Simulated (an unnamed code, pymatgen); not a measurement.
## Cd3Mo: calculated diffraction lines

```
sample
1.0
    4.1788261400     0.0000000000     0.0000000000
    0.0000000000     4.1788261400     0.0000000000
    0.0000000000     0.0000000000     8.9538936100
Cd Mo
6 2
Direct
0.50000000 0.50000000 0.00000000
0.50000000 0.00000000 0.25000000
0.00000000 0.50000000 0.25000000
0.00000000 0.00000000 0.50000000
0.00000000 0.50000000 0.75000000
0.50000000 0.00000000 0.75000000
0.00000000 0.00000000 0.00000000
0.50000000 0.50000000 0.50000000
```

The structure is made up (other elements in a known structure type) and was relaxed with DFT (PBE) in that symmetry; it need not be stable.

Predict the lines for Cu Kα1 X-rays, λ = 1.54056 Å, 0° to 85° (lines of intensity 0.5 or more), with isotropic B of 0.47 Å² (Cd) and 0.51 Å² (Mo).

```csv
2θ (°),d (Å),I,hkl
36.401,2.4661,100.0,112
40.255,2.2385,18.6,004
43.266,2.0894,29.9,200
60.570,1.5274,20.1,204
62.847,1.4774,8.9,220
70.656,1.3321,12.1,116
74.856,1.2674,20.3,312
77.318,1.2331,9.2,224
```

The strongest lines are 112 at 36.40°, 200 at 43.27° and 312 at 74.86°. These are simulated lines (pymatgen; kinematic powder X-ray diffraction, neutral independent atoms without anomalous dispersion, Lorentz-polarisation factor of an unpolarised beam without monochromator).

Intensity goes as |F|² × multiplicity × Lorentz-polarisation factor, with F = Σ f exp(−B s²) × Σ exp 2πi(hx + ky + lz) over the elements, s = sin θ/λ (f in electrons):

| hkl | s (Å⁻¹) | Cd: f·T × phase sum | Mo: f·T × phase sum | abs F | m | LP | I |
| --- | --- | --- | --- | --- | --- | --- | --- |
| 112 | 0.203 | 38.05 × (6.00) | 32.38 × (2.00) | 293.0 | 8 | 17.8 | 100.0 |
| 004 | 0.223 | 36.69 × (6.00) | 31.17 × (2.00) | 282.5 | 2 | 14.2 | 18.6 |
| 204 | 0.327 | 30.22 × (6.00) | 25.77 × (2.00) | 232.9 | 8 | 5.7 | 20.1 |

For 112, |F| is 100 % of what all atoms in phase would give; for 204 it is 100 %.

Wall times of the underlying runs (Cd3Mo), all on 4 threads of Arm Neoverse V1, shared host:

| program | run | level | atoms | k-mesh | cutoff | wall time |
| --- | --- | --- | --- | --- | --- | --- |
| pymatgen | X-ray powder pattern | – | – | – | – | 1.9 s |
| unnamed code | cell relaxation | PBE | 4 | 9×9×9 | 420 eV | 21 s |

[Logs are printed without paths, hosts, clocks, repeated set-up lines and the standing remarks that a program may print on its own settings, such as how far it seeks lower states.]

[A formula made up here can match a known compound.]
